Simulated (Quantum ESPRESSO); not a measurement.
# NiI2: which magnetic order is lowest

Does NiI2 prefer parallel or opposed moments, or none?

Main program and level: Quantum ESPRESSO 7.5; LDA; plane waves with GBRV 1.5 LDA potentials, no spin-orbit coupling.

The database entry behind the starting cell differs from later determinations by our own check (c about 0.7 % short), so it need not match the best structure at ambient conditions.

## (1) Set-up

The structure is trigonal, space group R-3m (No. 166). The conventional cell has a = 3.903 Å, b = 3.903 Å, c = 19.670 Å, α = 90.00°, β = 90.00°, γ = 120.00°. Nearest to Ni lie 6 I at 2.79 Å. I has 3 Ni at 2.79 Å nearest. Farther neighbours and most contacts between anions are not listed.

The cell comes from the Crystallography Open Database.

## (2) Start 1: ferro +

The signs are those of the starting moments on the seeded atoms, the atoms that are given a moment.

Contents of pw.in:

```
&CONTROL
  calculation = 'scf'
  prefix = 'pwscf'
  outdir = './tmp'
  pseudo_dir = './pseudo'
  disk_io = 'nowf'
/
&SYSTEM
  ibrav = 0
  celldm(1) = 8
  nat = 3
  ntyp = 2
  ecutwfc = 40
  ecutrho = 280
  nbnd = 25
  occupations = 'smearing'
  smearing = 'fd'
  degauss = 0.00367493
  nspin = 2
  starting_magnetization(1) = 0.1111
  starting_magnetization(2) = 0
/
&ELECTRONS
  conv_thr = 6d-09
  electron_maxstep = 150
  mixing_beta = 0.3
/
ATOMIC_SPECIES
Ni     58.6934 ni_lda_v1.4.uspp.F.UPF
I     126.9045 i_lda_v1.uspp.F.UPF
CELL_PARAMETERS alat
   0.4609750665259    0.2661440787429    1.5487880363157
  -0.4609750665259    0.2661440787429    1.5487880363157
   0.0000000000000   -0.5322881574857    1.5487880363157
ATOMIC_POSITIONS crystal
Ni      0.0000000000    0.0000000000    0.0000000000
I       0.2500000000    0.2500000000    0.2500000000
I       0.7500000000    0.7500000000    0.7500000000
K_POINTS automatic
6 6 6 0 0 0
```

On the command line:

```bash
$ OMP_NUM_THREADS=1 mpirun -n 4 pw.x -nk 4 -in pw.in > pw.out
```

Log:

```text
Program PWSCF v.7.5 starts

     Message from routine setup:
     using ibrav=0 with symmetry is DISCOURAGED, use correct ibrav instead

     K-points division:     npool     =       4
     Subspace diagonalization in iterative solution of the eigenvalue problem:

     G-vector sticks info
     --------------------
     sticks:   dense  smooth     PW     G-vecs:    dense   smooth      PW
     Sum        2061    1177    377                46223    19963    3623

     Using Slab Decomposition

     bravais-lattice index     =            0
     lattice parameter (alat)  =       8.0000  a.u.
     unit-cell volume          =     583.7239 (a.u.)^3
     number of atoms/cell      =            3
     number of atomic types    =            2
     number of electrons       =        32.00
     number of Kohn-Sham states=           25
     kinetic-energy cutoff     =      40.0000  Ry
     charge density cutoff     =     280.0000  Ry
     scf convergence threshold =      6.0E-09
     mixing beta               =       0.3000
     number of iterations used =            8  plain     mixing
     Exchange-correlation= SLA  PZ   NOGX NOGC
                           (   1   1   0   0   0   0   0)

     celldm(1)=   8.000000  celldm(2)=   0.000000  celldm(3)=   0.000000
     celldm(4)=   0.000000  celldm(5)=   0.000000  celldm(6)=   0.000000

     crystal axes: (cart. coord. in units of alat)
               a(1) = (   0.460975   0.266144   1.548788 )
               a(2) = (  -0.460975   0.266144   1.548788 )
               a(3) = (   0.000000  -0.532288   1.548788 )

     reciprocal axes: (cart. coord. in units 2 pi/alat)
               b(1) = (  1.084657  0.626227  0.215222 )
               b(2) = ( -1.084657  0.626227  0.215222 )
               b(3) = (  0.000000 -1.252454  0.215222 )

     PseudoPot. # 1 for Ni read from file:
     ni_lda_v1.4.uspp.F.UPF
     Pseudo is Ultrasoft + core correction, Zval = 18.0
     Generated by new atomic code, or converted to UPF format
     Using radial grid of  865 points,  6 beta functions with:
                l(1) =   0
                l(2) =   0
                l(3) =   1
                l(4) =   1
                l(5) =   2
                l(6) =   2
     Q(r) pseudized with 10 coefficients,  rinner =    0.980   0.980   0.980
                                                       0.980   0.980

     PseudoPot. # 2 for I  read from file:
     i_lda_v1.uspp.F.UPF
     Pseudo is Ultrasoft + core correction, Zval =  7.0
     Generated by new atomic code, or converted to UPF format
     Using radial grid of  893 points,  6 beta functions with:
                l(1) =   0
                l(2) =   0
                l(3) =   1
                l(4) =   1
                l(5) =   2
                l(6) =   2
     Q(r) pseudized with  8 coefficients,  rinner =    1.500   1.500   1.500
                                                       1.500   1.500

     atomic species   valence    mass     pseudopotential
     Ni               18.00    58.69340     Ni( 1.00)
     I                 7.00   126.90450     I ( 1.00)

     Starting magnetic structure
     atomic species   magnetization
     Ni              0.111
     I               0.000

     12 Sym. Ops., with inversion, found

   Cartesian axes

     site n.     atom                  positions (alat units)
         1        Ni     tau(   1) = (   0.0000000   0.0000000   0.0000000  )
         2        I      tau(   2) = (   0.0000000   0.0000000   1.1615910  )
         3        I      tau(   3) = (   0.0000000   0.0000000   3.4847731  )

     number of k points=    32  Fermi-Dirac smearing, width (Ry)=  0.0037
                       cart. coord. in units 2pi/alat
        k(    1) = (   0.0000000   0.0000000   0.0000000), wk =   0.0046296
        k(    2) = (   0.0000000  -0.2087424   0.0358703), wk =   0.0277778
        k(    3) = (   0.0000000  -0.4174848   0.0717407), wk =   0.0277778
        k(    4) = (   0.0000000   0.6262272  -0.1076110), wk =   0.0138889
        k(    5) = (  -0.1807762  -0.1043712   0.0717407), wk =   0.0277778
        [... 27 further k-points ...]

     Dense  grid:    46223 G-vectors     FFT dimensions: (  72,  72,  72)

     Smooth grid:    19963 G-vectors     FFT dimensions: (  54,  54,  54)

     Check: negative core charge=   -0.000003
     Generating pointlists ...
     new r_m :   0.2715 (alat units)  2.1721 (a.u.) for type    1
     new r_m :   0.2715 (alat units)  2.1721 (a.u.) for type    2

     Initial potential from superposition of free atoms

     starting charge      29.9998, renormalised to      32.0000
     Starting wfcs are   21 randomized atomic wfcs +    4 random wfcs

     Self-consistent Calculation

     iteration #  1     ecut=    40.00 Ry     beta= 0.30
     Davidson diagonalization with overlap
     ethr =  1.00E-02,  avg # of iterations =  6.3

     total energy              =    -456.80053557 Ry
     estimated scf accuracy    <      40.75282758 Ry

     total magnetization       =     0.43 Bohr mag/cell
     absolute magnetization    =     0.59 Bohr mag/cell

     iteration #  2     ecut=    40.00 Ry     beta= 0.30
     Davidson diagonalization with overlap
     ethr =  1.00E-02,  avg # of iterations =  3.0

     total energy              =    -472.10446640 Ry
     estimated scf accuracy    <      31.00961383 Ry

     total magnetization       =     0.09 Bohr mag/cell
     absolute magnetization    =     0.10 Bohr mag/cell

     iteration #  3     ecut=    40.00 Ry     beta= 0.30
     Davidson diagonalization with overlap
     ethr =  1.00E-02,  avg # of iterations =  2.1

     total energy              =    -472.06485682 Ry
     estimated scf accuracy    <       6.60643890 Ry

     total magnetization       =     0.05 Bohr mag/cell
     absolute magnetization    =     0.10 Bohr mag/cell

     [... further iterations left out ...]

     iteration # 14     ecut=    40.00 Ry     beta= 0.30
     Davidson diagonalization with overlap
     ethr =  2.07E-08,  avg # of iterations =  2.2

     total energy              =    -472.57514644 Ry
     estimated scf accuracy    <       0.00000050 Ry

     total magnetization       =     1.69 Bohr mag/cell
     absolute magnetization    =     1.73 Bohr mag/cell

     iteration # 15     ecut=    40.00 Ry     beta= 0.30
     Davidson diagonalization with overlap
     ethr =  1.55E-09,  avg # of iterations =  2.7

     total energy              =    -472.57514634 Ry
     estimated scf accuracy    <       0.00000206 Ry

     total magnetization       =     1.69 Bohr mag/cell
     absolute magnetization    =     1.73 Bohr mag/cell

     iteration # 16     ecut=    40.00 Ry     beta= 0.30
     Davidson diagonalization with overlap
     ethr =  1.55E-09,  avg # of iterations =  2.0

     total energy              =    -472.57514653 Ry
     estimated scf accuracy    <       0.00000003 Ry

     total magnetization       =     1.69 Bohr mag/cell
     absolute magnetization    =     1.73 Bohr mag/cell

     iteration # 17     ecut=    40.00 Ry     beta= 0.30
     Davidson diagonalization with overlap
     ethr =  8.17E-11,  avg # of iterations =  2.8

     Magnetic moment per site  (integrated on atomic sphere of radius R)
     atom   1 (R=0.272)  charge= 16.9633  magn=  1.1115
     atom   2 (R=0.272)  charge=  4.2399  magn=  0.1886
     atom   3 (R=0.272)  charge=  4.2399  magn=  0.1886

     End of self-consistent calculation

     [... lines left out ...]
     the Fermi energy is     6.1200 ev

!    total energy              =    -472.57514655 Ry
     estimated scf accuracy    <          8.6E-10 Ry
     smearing contrib. (-TS)   =      -0.00168615 Ry
     internal energy E=F+TS    =    -472.57346040 Ry

     The total energy is F=E-TS. E is the sum of the following terms:
     one-electron contribution =    -379.33574754 Ry
     hartree contribution      =     201.25339830 Ry
     xc contribution           =    -129.86602984 Ry
     ewald contribution        =    -164.62508133 Ry

     total magnetization       =     1.69 Bohr mag/cell
     absolute magnetization    =     1.73 Bohr mag/cell

     convergence has been achieved in  17 iterations

=------------------------------------------------------------------------------=
   JOB DONE.
=------------------------------------------------------------------------------=
```

Wall time 74 s (4 MPI ranks of Arm Neoverse V2, shared host); peak memory 0.6 GiB.

Spin moment in the atom's sphere by atom:

| atom | spin moment in the atom's sphere (μB) |
| --- | --- |
| Ni1 | 1.11 |
| I2 | 0.19 |
| I3 | 0.19 |

Numbers from this step:

```
smearing term TS       : 0.02294 eV
magnetization          : 1.689 μB
absolute magnetization : 1.733 μB
final state            : ferromagnetic
```

Spin density in the ac plane of the conventional cell at fractional y = 0.000, with atoms of Ni and I within 0.2 Å of it.

Ten even steps from '0' (0.0 e/Å³) to '9' (1.7 e/Å³), each cell a mean:
```
53000000000014
00000000000000
00000000000000
00000000000000
00000000000000
00000000000000
00000000000000
00000000000000
00000000000000
00000000000000
00000000000000
00000000000000
00000000000000
00000000000000
00000000000000
00000000000000
00000000000000
00000000000000
00000000000000
00000000000000
00000000000000
00000000000000
00000000000000
94000000000017
```
Columns run along a (3.9 Å), rows up along c (19.7 Å), edges of the conventional cell, whose origin can differ from the input's. Atoms in or near the plane, at fractional coordinates: Ni at (0.00, 0.00), I at (0.00, 0.25), I at (0.00, 0.75).

Valence density in the ac plane of the conventional cell at fractional y = 0.000, with atoms of Ni and I within 0.2 Å of it. It is the smooth field of the valence electrons, not physical close to the nuclei.

Ten steps, logarithmic in the rise over the least value, from '0' (0 e/Å³) to '9' (22 e/Å³), each cell a mean:
```
97421110111258
11111112111111
00001111110000
00000000000000
22110000000112
32221100012223
32221100012222
11111111111111
00000111110000
00001122211000
00001111110000
00000000000000
00000000000000
00001112111000
00001122111000
00000111110000
22111111111122
32221100012223
32221000012222
11100000000111
00000000000000
00001111111000
11111111111111
98521000011369
```
Columns run along a (3.9 Å), rows up along c (19.7 Å), edges of the conventional cell, whose origin can differ from the input's. Atoms in or near the plane, at fractional coordinates: Ni at (0.00, 0.00), I at (0.00, 0.25), I at (0.00, 0.75).

(Continued in part 2 of 2.)

[Logs and program files are shortened in this print: banners, set-up blocks, solver, clock and traceback lines can be left out without a mark of their own.]

[Logs are printed without paths, hosts, clocks, repeated set-up lines and the standing remarks that a program may print on its own settings, such as how far it seeks lower states.]

[Hosts, paths, dates, database ids (printed as entryN), source tags and the programs' standing remarks are cut or masked in the printed files.]

[Where a cell is said to come from a database of computed structures, the database is the Materials Project.]
